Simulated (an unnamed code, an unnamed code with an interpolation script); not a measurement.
**Na2WO4 (Fd-3m): what limits a Wannier interpolation of GW**

Wanted: errors and cost of interpolated bands of Na2WO4 (Fd-3m) under coarser or faulty settings.

Program: the unnamed code. Level of theory: maximally localised Wannier functions, PBEsol, plane waves, PAW; PAW set soft_1. Results are calculated unless marked as measured.

### Step 1. Starting point

Symmetry: Fd-3m, No. 227, cubic system. The conventional cell has a = 9.130 Å, b = 9.130 Å, c = 9.130 Å, α = 90.00°, β = 90.00°, γ = 90.00°. Na has 6 O at 2.40 Å nearest. Nearest to W lie 4 O at 1.78 Å. O has 1 W at 1.78 Å and 3 Na at 2.40 Å nearest. Farther neighbours and most contacts between anions are not listed.

The cell and positions come from the Crystallography Open Database and are kept as given unless a step says otherwise. Spin-orbit coupling is left out unless a step names it.

### Step 2. Wannier model on 8×8×8

File input.yaml:

```yaml
crystal:
  lattice:
    - [0.0, 4.56487, 4.56487]
    - [4.56487, 0.0, 4.56487]
    - [4.56487, 4.56487, 0.0]
  atoms:
    - { symbol: Na, position: [0.625, 0.625, 0.625] }
    - { symbol: Na, position: [0.125, 0.625, 0.625] }
    - { symbol: Na, position: [0.625, 0.625, 0.125] }
    - { symbol: Na, position: [0.625, 0.125, 0.625] }
    - { symbol: W, position: [0.0, 0.0, 0.0] }
    - { symbol: W, position: [0.25, 0.25, 0.25] }
    - { symbol: O, position: [0.887246, 0.887246, 0.887246] }
    - { symbol: O, position: [0.911738, 0.362754, 0.362754] }
    - { symbol: O, position: [0.887246, 0.887246, 0.338262] }
    - { symbol: O, position: [0.362754, 0.911738, 0.362754] }
    - { symbol: O, position: [0.338262, 0.887246, 0.887246] }
    - { symbol: O, position: [0.362754, 0.362754, 0.362754] }
    - { symbol: O, position: [0.887246, 0.338262, 0.887246] }
    - { symbol: O, position: [0.362754, 0.362754, 0.911738] }
kpoints:
  mp_grid: { grid: [4, 4, 4] }
hamiltonian:
  xc: pbesol
  pseudopotentials: { kind: paw, paw: { folder: soft_1 }, xc_functional: pbe }
scf:
  occupations: { method: fixed }
  n_extra_bands: 101
output:
  wannier:
    kmesh: [8, 8, 8]
    projections: [{ species: O, l: p, shell: 2 }, { species: W, l: d, shell: 5 }]
    minimise: true
    write_hr: true
    seedname: w
    conv_tol: 1.0e-06
    max_iter: 20000
    stability_check: false
    disentanglement:
      window: [0.27, 13.26]
      frozen_window: [0.27, 9.66]
      conv_tol: 1.0e-08
```

On the command line:

```sh
$ dft run input.yaml --threads 2 --pin off --max-ram 92160MiB --backend cuda --events-out ev --progress --plain --runs-dir out --devices 1 --max-vram 13GiB
```

Numbers of over 12 decimals in the logs are rounded to 6 here.

Log:

```text
scf.n_extra_bands = 101 over 56 filled bands (N_el = 112.0): the run solves 157 bands
GPUs: using 1 of 1 available (devices: 1).
Engine: dft, x86_64-unknown-linux-gnu
Pseudopotentials: kind: paw
Pseudopotential: Na, paw, valence charge 9, recommended cutoff 420 eV (normal), soft_1/Na.paw
Pseudopotential: W, paw, valence charge 14, recommended cutoff 420 eV (normal), soft_1/W.paw
Pseudopotential: O, paw, valence charge 6, recommended cutoff 420 eV (normal), soft_1/O.paw
Functional definition: PBEsol
  exchange = pbesol_x
  correlation = pbesol_c
device memory: the entry about to start is reckoned to put 3.6 GiB on a device that reports 59.9 GiB free (of which the cap on the GPU budget leaves the run 13.0 GiB)
GPU FFT provider: cuFFT
GPU libraries: cuBLAS 13.8.2, cuFFT 12.4.0, cuSOLVER 12.3.4
Crystal: 14 atoms, lattice volume = 190.246 Å³
Basis set: ecut = 420 eV, 3719 PW (Γ)
Bands: 157, of which v1, the nominal top of the filled ones, is band 56 counted from 1 (55 counted from 0)
Symmetry: 48 space group operations
Space group: Fd-3m (ITA 227), of the structure as read, at distance tolerance 5.8e-5 Å
k-points: 8 of 64
Non-local potential: Na, projectors of the file, l = 0: 3, l = 1: 2, l = 2: 1
Non-local potential: W, projectors of the file, l = 0: 3, l = 1: 2, l = 2: 2, l = 3: 1
Non-local potential: O, projectors of the file, l = 0: 2, l = 1: 2, l = 2: 1
PAW form: soft (Blöchl's): semilocal exchange-correlation on the pseudo side does not see the compensation charge
PAW frozen core: Na, regenerated for the run's functional, and the local potential with it (the file was generated under x = pbe(κ = 0.804, μ = 0.219515), c = pbe(β = 0.066725))
PAW frozen core: W, regenerated for the run's functional, and the local potential with it (the file was generated under x = pbe(κ = 0.804, μ = 0.219515), c = pbe(β = 0.066725))
PAW frozen core: O, regenerated for the run's functional, and the local potential with it (the file was generated under x = pbe(κ = 0.804, μ = 0.219515), c = pbe(β = 0.066725))
PAW one-centre angular grid: Na, 110 points (default); XC on 64 Gauss nodes
PAW one-centre angular grid: W, 590 points (default); XC on 64 Gauss nodes
PAW one-centre angular grid: O, 110 points (default); XC on 64 Gauss nodes
Initial density: superposition of atomic densities (chi_scale 0.1, normalization cell, long waves kept (reshape's long-wave potential 0.16 eV rms))
Initial wavefunctions: pseudopotential atomic-orbital guess
GPU buffer pool allocated for 91125 grid points (all kernels)
GPU transforms: local potential and band sums: pruned to the plane-wave sphere, on 45×45×45
Functional: x = pbesol(κ = 0.804, μ = 0.123457), c = pbesol(β = 0.046)
[...]
SCF iter   3: F=—  HF=-30915.765972 eV  |F-HF|=—  |Δ(HF+E_count)|=    1.94e0  Δρ=2.70e-2  dr2=1.92e0  ethr=3.10e-3  ⟨swp⟩=2.1  Hψ=1655  notcnv=0  defer=748
SCF iter   4: F=—  HF=-30915.399466 eV  |F-HF|=—  |Δ(HF+E_count)|=   3.67e-1  Δρ=9.35e-3  dr2=1.61e-1  ethr=1.72e-3  ⟨swp⟩=2.0  Hψ=684  notcnv=0  defer=786
SCF iter   5: F=—  HF=-30915.383144 eV  |F-HF|=—  |Δ(HF+E_count)|=   1.63e-2  Δρ=1.91e-3  dr2=7.44e-3  ethr=1.44e-4  ⟨swp⟩=2.0  Hψ=718  notcnv=0  defer=791
SCF iter   6: F=—  HF=-30915.384154 eV  |F-HF|=—  |Δ(HF+E_count)|=   1.01e-3  Δρ=4.39e-4  dr2=3.20e-4  ethr=6.64e-6  ⟨swp⟩=2.8  Hψ=1020  notcnv=0  defer=791
SCF iter   7: F=—  HF=-30915.384807 eV  |F-HF|=—  |Δ(HF+E_count)|=   6.53e-4  Δρ=8.49e-5  dr2=8.62e-6  ethr=2.86e-7  ⟨swp⟩=2.0  Hψ=867  notcnv=0  defer=773
SCF iter   8: F=—  HF=-30915.385220 eV  |F-HF|=—  |Δ(HF+E_count)|=   4.13e-4  Δρ=2.65e-5  dr2=1.09e-6  ethr=7.70e-9  ⟨swp⟩=2.0  Hψ=1535  notcnv=0  defer=742
SCF iter   9: F=-30915.385220 eV  HF=-30915.385220 eV  |F-HF|=3.20e-9  |Δ(HF+E_count)|=   9.59e-9  Δρ=5.21e-6  dr2=3.37e-8  ethr=8.93e-11  ⟨swp⟩=12.0  Hψ=9587  notcnv=0
SCF 1 converged in 9 iterations: F = -30915.385220 eV  dr2 = 3.37e-8
[...]
device memory: the entry about to start is reckoned to put 4.3 GiB (of the 4.4 GiB reckoned in all, the device holds 0.1 GiB already) on a device that reports 61.7 GiB free (of which the cap on the GPU budget leaves the run 12.9 GiB)
NSCF: frozen V_eff on 8 k-points
[...]
device memory: the entry about to start is reckoned to put 3.1 GiB on a device that reports 61.8 GiB free (of which the cap on the GPU budget leaves the run 13.0 GiB)
NSCF: frozen V_eff on 32 k-points
the Wannier pass solved 32 of the 512 points of its mesh, and has the states at the others by symmetry: states obtained by the crystal's operations at points that were solved too leave a residual of 4.63e-13 eV (read by the count's bands and the next), within 5.56e-6 eV
SCF converged after 9 iterations
Free energy (F): -30915.385220 eV
Harris-Foulkes:  -30915.385220 eV  (|F-HF|=3.20e-9)
Internal energy: -30915.385220 eV  (E = F + TS)
E sigma→0 (E₀):  -30915.385220 eV
Fermi energy:    4.199372 eV
--- Per-component energies (eV) ---
  E_band       = -1471.740089
  E_kinetic    = 2631.666585
  E_local      = -10578.377135  (includes V_loc(G=0)·N_el)
  E_nonlocal   = 1493.279167
  E_hartree    = 3707.575251
  E_xc         = -1238.663577
  E_vxc        = -1369.749586  (∫ρ·V_xc dr)
  E_paw        = -19290.690870  (= ΣΔE_a)
  E_vpaw       = -1063.706236  (= ΣTr[D̂ρ^β])
  E_aug_tail   = 0.006821  (compensation charges beyond the density's cutoff)
  E_ewald      = -7641.126257
  E_core_change = 0.944794  (= ΣΔE_core)
  E_smearing   = -0.000000  (= −TS)
  E_closure    = -0.000000  (closes the sum)
  Σ components = -30915.385220   (vs F -30915.385220, Δ=0.00e0)
--- Band table (eV; the first three rows and the last of 8) ---
  k-point 0: bands = [... 52 lower, 4.0699, 4.1994, 4.1994, 4.1994, 9.1640, 9.5197, 9.5197, 9.6639, ... 97 higher]
  k-point 1: bands = [... 52 lower, 4.0080, 4.1356, 4.1356, 4.1522, 9.5485, 9.5485, 9.7074, 9.7118, ... 97 higher]
  k-point 2: bands = [... 52 lower, 4.0232, 4.0558, 4.0558, 4.0873, 9.5752, 9.5752, 9.7608, 9.7608, ... 97 higher]
  k-point 7: bands = [... 52 lower, 3.9648, 3.9648, 3.9692, 3.9692, 9.5521, 9.5521, 9.7639, 9.7639, ... 97 higher]
```

Wall time 41 s (1 × NVIDIA H100 80GB HBM3 (shared by 6 runs) with 2 threads of AMD EPYC 7R13 (Zen 3), shared host); peak memory 2.7 GiB.

The run ended with an error after its SCF cycle had converged; no result of it is taken.

### Step 3. Wannier model on 8×8×8

Localised functions give a small Hamiltonian that interpolates between mesh points at no cost.

Changes to input.yaml since step 2:

```diff
@@ -31,3 +31,7 @@
     kmesh: [8, 8, 8]
-    projections: [{ species: O, l: p, shell: 2 }, { species: W, l: d, shell: 5 }]
+    projections:
+      - { species: Na, l: s, shell: 3 }
+      - { species: O, l: p, shell: 2 }
+      - { species: W, l: s, shell: 6 }
+      - { species: W, l: d, shell: 5 }
     minimise: true
@@ -39,4 +43,4 @@
     disentanglement:
-      window: [0.27, 13.26]
-      frozen_window: [0.27, 9.66]
+      window: [0.27, 20.3]
+      frozen_window: [0.27, 12.76]
       conv_tol: 1.0e-08
```

Log:

```text
[...]
GPUs: using 1 of 1 available (devices: 1).
[...]
GPU FFT provider: cuFFT
GPU libraries: cuBLAS 13.8.2, cuFFT 12.4.0, cuSOLVER 12.3.4
Crystal: 14 atoms, lattice volume = 190.246 Å³
Basis set: ecut = 420 eV, 3719 PW (Γ)
Bands: 157, of which v1, the nominal top of the filled ones, is band 56 counted from 1 (55 counted from 0)
Symmetry: 48 space group operations
[...]
k-points: 8 of 64
[...]
GPU buffer pool allocated for 91125 grid points (all kernels)
[...]
SCF iter   1: F=—  HF=-30925.296766 eV  |F-HF|=—  |Δ(HF+E_count)|=         —  Δρ=1.04e-1  dr2=3.34e1  ethr=3.10e-3  ⟨swp⟩=4.2  Hψ=4399  notcnv=0  defer=752
[...]
SCF iter   9: F=-30915.385220 eV  HF=-30915.385220 eV  |F-HF|=3.20e-9  |Δ(HF+E_count)|=   9.59e-9  Δρ=5.21e-6  dr2=3.37e-8  ethr=8.93e-11  ⟨swp⟩=12.0  Hψ=9587  notcnv=0
SCF 1 converged in 9 iterations: F = -30915.385220 eV  dr2 = 3.37e-8
[...]
NSCF: frozen V_eff on 8 k-points
[...]
SCF converged after 9 iterations
Free energy (F): -30915.385220 eV
[...]
Internal energy: -30915.385220 eV  (E = F + TS)
E sigma→0 (E₀):  -30915.385220 eV
Fermi energy:    4.199372 eV
[...]
--- Band table (eV; the first three rows and the last of 8) ---
  k-point 0: bands = [... 52 lower, 4.0699, 4.1994, 4.1994, 4.1994, 9.1640, 9.5197, 9.5197, 9.6639, ... 97 higher]
  k-point 1: bands = [... 52 lower, 4.0080, 4.1356, 4.1356, 4.1522, 9.5485, 9.5485, 9.7074, 9.7118, ... 97 higher]
  k-point 2: bands = [... 52 lower, 4.0232, 4.0558, 4.0558, 4.0873, 9.5752, 9.5752, 9.7608, 9.7608, ... 97 higher]
  k-point 7: bands = [... 52 lower, 3.9648, 3.9648, 3.9692, 3.9692, 9.5521, 9.5521, 9.7639, 9.7639, ... 97 higher]
Wannier search: line search 1 of at most 20000: gauge-dependent spread (as the search counts it) 9.4010238 Å², largest recent change 1.9e0 Å² against conv_tol 1.0e-6 Å², 0 stops escaped
```

Wall time 49 s (1 × NVIDIA H100 80GB HBM3 (shared by 6 runs) with 2 threads); peak memory 2.9 GiB; 55 s of CPU time.

This step gave:

| Quantity | Value |
| --- | --- |
| gauge-invariant spread | 54.62 Å² |
| diagonal spread | 0.02745 Å² |
| off-diagonal spread | 6.532 Å² |
| total spread | 61.18 Å² |
| least projectability | 0.3049 |
| localisation steps | 82 |
| disentanglement steps | 512 |
| r.m.s. interpolation error | 0.001702 eV |
| r.m.s. error near the gap | 0.002094 eV |

Near the gap the model misses directly solved bands by 2.1 meV r.m.s. and by 41 meV at most in the window tested. This tests the starting bands, not the corrections carried with them.

Frozen up to 8.56 eV; above it the model need not follow the bands. Electronic bands along the path, in eV, zero at the valence-band top:

```csv
point,band 53,band 54,band 55,band 56,band 57,band 58,band 59,band 60
Γ,-0.13,0.00,0.00,0.00,4.96,5.32,5.32,5.46
halfway,-0.24,-0.10,-0.08,-0.08,5.28,5.42,5.45,5.58
X,-0.29,-0.29,-0.10,-0.10,5.32,5.32,5.64,5.64
halfway,-0.29,-0.28,-0.14,-0.11,5.33,5.33,5.61,5.63
U,-0.29,-0.25,-0.20,-0.13,5.35,5.35,5.53,5.61
jump to K,-0.29,-0.25,-0.20,-0.13,5.35,5.35,5.53,5.61
halfway,-0.21,-0.09,-0.09,-0.09,5.34,5.39,5.50,5.51
Γ,-0.13,0.00,0.00,0.00,4.96,5.32,5.32,5.46
halfway,-0.19,-0.06,-0.06,-0.05,5.35,5.35,5.51,5.51
L,-0.18,-0.14,-0.14,-0.11,5.38,5.38,5.56,5.56
halfway,-0.24,-0.20,-0.19,-0.16,5.36,5.43,5.46,5.58
W,-0.23,-0.23,-0.23,-0.23,5.35,5.35,5.56,5.56
halfway,-0.28,-0.28,-0.15,-0.15,5.33,5.33,5.60,5.60
X,-0.29,-0.29,-0.10,-0.10,5.32,5.32,5.64,5.64
```

The same for Kohn-Sham, solved directly:

| point | band 53 | band 54 | band 55 | band 56 | band 57 | band 58 | band 59 | band 60 |
| --- | --- | --- | --- | --- | --- | --- | --- | --- |
| Γ | -0.13 | 0.00 | 0.00 | 0.00 | 4.96 | 5.32 | 5.32 | 5.46 |
| X | -0.29 | -0.29 | -0.10 | -0.10 | 5.32 | 5.32 | 5.64 | 5.64 |
| U | -0.29 | -0.25 | -0.20 | -0.13 | 5.35 | 5.35 | 5.53 | 5.61 |
| K | -0.29 | -0.25 | -0.20 | -0.13 | 5.35 | 5.35 | 5.53 | 5.61 |
| Γ | -0.13 | 0.00 | 0.00 | 0.00 | 4.96 | 5.32 | 5.32 | 5.46 |
| L | -0.18 | -0.14 | -0.14 | -0.11 | 5.38 | 5.38 | 5.56 | 5.56 |
| W | -0.23 | -0.23 | -0.23 | -0.23 | 5.35 | 5.35 | 5.56 | 5.56 |
| X | -0.29 | -0.29 | -0.10 | -0.10 | 5.32 | 5.32 | 5.64 | 5.64 |

### Step 4. Wannier model on 4×4×4

Changes to input.yaml since step 3:

```diff
@@ -30,3 +30,3 @@
   wannier:
-    kmesh: [8, 8, 8]
+    kmesh: [4, 4, 4]
     projections:
```

Log:

```text
[...]
GPUs: using 1 of 1 available (devices: 1).
[...]
GPU FFT provider: cuFFT
GPU libraries: cuBLAS 13.8.2, cuFFT 12.4.0, cuSOLVER 12.3.4
Crystal: 14 atoms, lattice volume = 190.246 Å³
Basis set: ecut = 420 eV, 3719 PW (Γ)
Bands: 157, of which v1, the nominal top of the filled ones, is band 56 counted from 1 (55 counted from 0)
Symmetry: 48 space group operations
[...]
k-points: 8 of 64
[...]
GPU buffer pool allocated for 91125 grid points (all kernels)
[...]
SCF iter   1: F=—  HF=-30925.296766 eV  |F-HF|=—  |Δ(HF+E_count)|=         —  Δρ=1.04e-1  dr2=3.34e1  ethr=3.10e-3  ⟨swp⟩=4.2  Hψ=4399  notcnv=0  defer=752
[...]
SCF iter   9: F=-30915.385220 eV  HF=-30915.385220 eV  |F-HF|=3.20e-9  |Δ(HF+E_count)|=   9.59e-9  Δρ=5.21e-6  dr2=3.37e-8  ethr=8.93e-11  ⟨swp⟩=12.0  Hψ=9587  notcnv=0
SCF 1 converged in 9 iterations: F = -30915.385220 eV  dr2 = 3.37e-8
[...]
SCF converged after 9 iterations
Free energy (F): -30915.385220 eV
[...]
Internal energy: -30915.385220 eV  (E = F + TS)
E sigma→0 (E₀):  -30915.385220 eV
Fermi energy:    4.199372 eV
[...]
--- Band table (eV; the first three rows and the last of 8) ---
  k-point 0: bands = [... 52 lower, 4.0699, 4.1994, 4.1994, 4.1994, 9.1640, 9.5197, 9.5197, 9.6639, ... 97 higher]
  k-point 1: bands = [... 52 lower, 4.0080, 4.1356, 4.1356, 4.1522, 9.5485, 9.5485, 9.7074, 9.7118, ... 97 higher]
  k-point 2: bands = [... 52 lower, 4.0232, 4.0558, 4.0558, 4.0873, 9.5752, 9.5752, 9.7608, 9.7608, ... 97 higher]
  k-point 7: bands = [... 52 lower, 3.9648, 3.9648, 3.9692, 3.9692, 9.5521, 9.5521, 9.7639, 9.7639, ... 97 higher]
[...]
```

Run time: 13 s. Hardware: 1 × NVIDIA H100 80GB HBM3 (shared by 6 runs) with 2 threads; peak memory 1.2 GiB.

This step gave:

- gauge-invariant spread: 50.73 Å²
- diagonal spread: 0.01985 Å²
- off-diagonal spread: 6.093 Å²
- total spread: 56.84 Å²
- least projectability: 0.3805
- localisation steps: 34
- disentanglement steps: 147
- r.m.s. interpolation error: 0.007614 eV
- r.m.s. error near the gap: 0.009356 eV

Near the gap the model misses directly solved bands by 9.4 meV r.m.s. and by 236 meV at most in the window tested. This tests the starting bands, not the corrections carried with them.

Frozen up to 8.56 eV; above it the model need not follow the bands. Electronic bands along the path, in eV, zero at the valence-band top; v1 is the highest filled band, c1 the lowest empty one:

```
    point     v4     v3     v2     v1    c1    c2    c3    c4
        Γ  -0.13   0.00   0.00   0.00  4.96  5.32  5.32  5.46
  halfway  -0.24  -0.10  -0.08  -0.08  5.28  5.42  5.45  5.58
        X  -0.29  -0.29  -0.10  -0.10  5.32  5.32  5.64  5.64
  halfway  -0.29  -0.28  -0.14  -0.11  5.33  5.33  5.61  5.63
        U  -0.29  -0.25  -0.20  -0.13  5.35  5.35  5.53  5.61
jump to K  -0.29  -0.25  -0.20  -0.13  5.35  5.35  5.53  5.61
  halfway  -0.21  -0.09  -0.09  -0.09  5.34  5.39  5.50  5.51
        Γ  -0.13   0.00   0.00   0.00  4.96  5.32  5.32  5.46
  halfway  -0.19  -0.06  -0.06  -0.05  5.35  5.35  5.51  5.51
        L  -0.18  -0.14  -0.14  -0.11  5.38  5.38  5.56  5.56
  halfway  -0.24  -0.20  -0.19  -0.16  5.36  5.43  5.46  5.58
        W  -0.23  -0.23  -0.23  -0.23  5.35  5.35  5.56  5.56
  halfway  -0.28  -0.28  -0.15  -0.15  5.33  5.33  5.60  5.60
        X  -0.29  -0.29  -0.10  -0.10  5.32  5.32  5.64  5.64
```

The same for Kohn-Sham, solved directly:

```csv
point,v4,v3,v2,v1,c1,c2,c3,c4
Γ,-0.13,0.00,0.00,0.00,4.96,5.32,5.32,5.46
X,-0.29,-0.29,-0.10,-0.10,5.32,5.32,5.64,5.64
U,-0.29,-0.25,-0.20,-0.13,5.35,5.35,5.53,5.61
K,-0.29,-0.25,-0.20,-0.13,5.35,5.35,5.53,5.61
Γ,-0.13,0.00,0.00,0.00,4.96,5.32,5.32,5.46
L,-0.18,-0.14,-0.14,-0.11,5.38,5.38,5.56,5.56
W,-0.23,-0.23,-0.23,-0.23,5.35,5.35,5.56,5.56
X,-0.29,-0.29,-0.10,-0.10,5.32,5.32,5.64,5.64
```

[end of part 1 of 2]

[Paths, hosts, dates, memory and timing lines, banners, echoed tables and standing remarks are left out of the program output.]

[Logs are printed without paths, hosts, clocks, repeated set-up lines and the standing remarks that a program may print on its own settings, such as how far it seeks lower states.]

[Runs of the session that timed out or met a known fault of the program may be left out.]

[Hosts, paths, dates, database ids (printed as entryN), source tags and the programs' standing remarks are cut or masked in the printed files.]
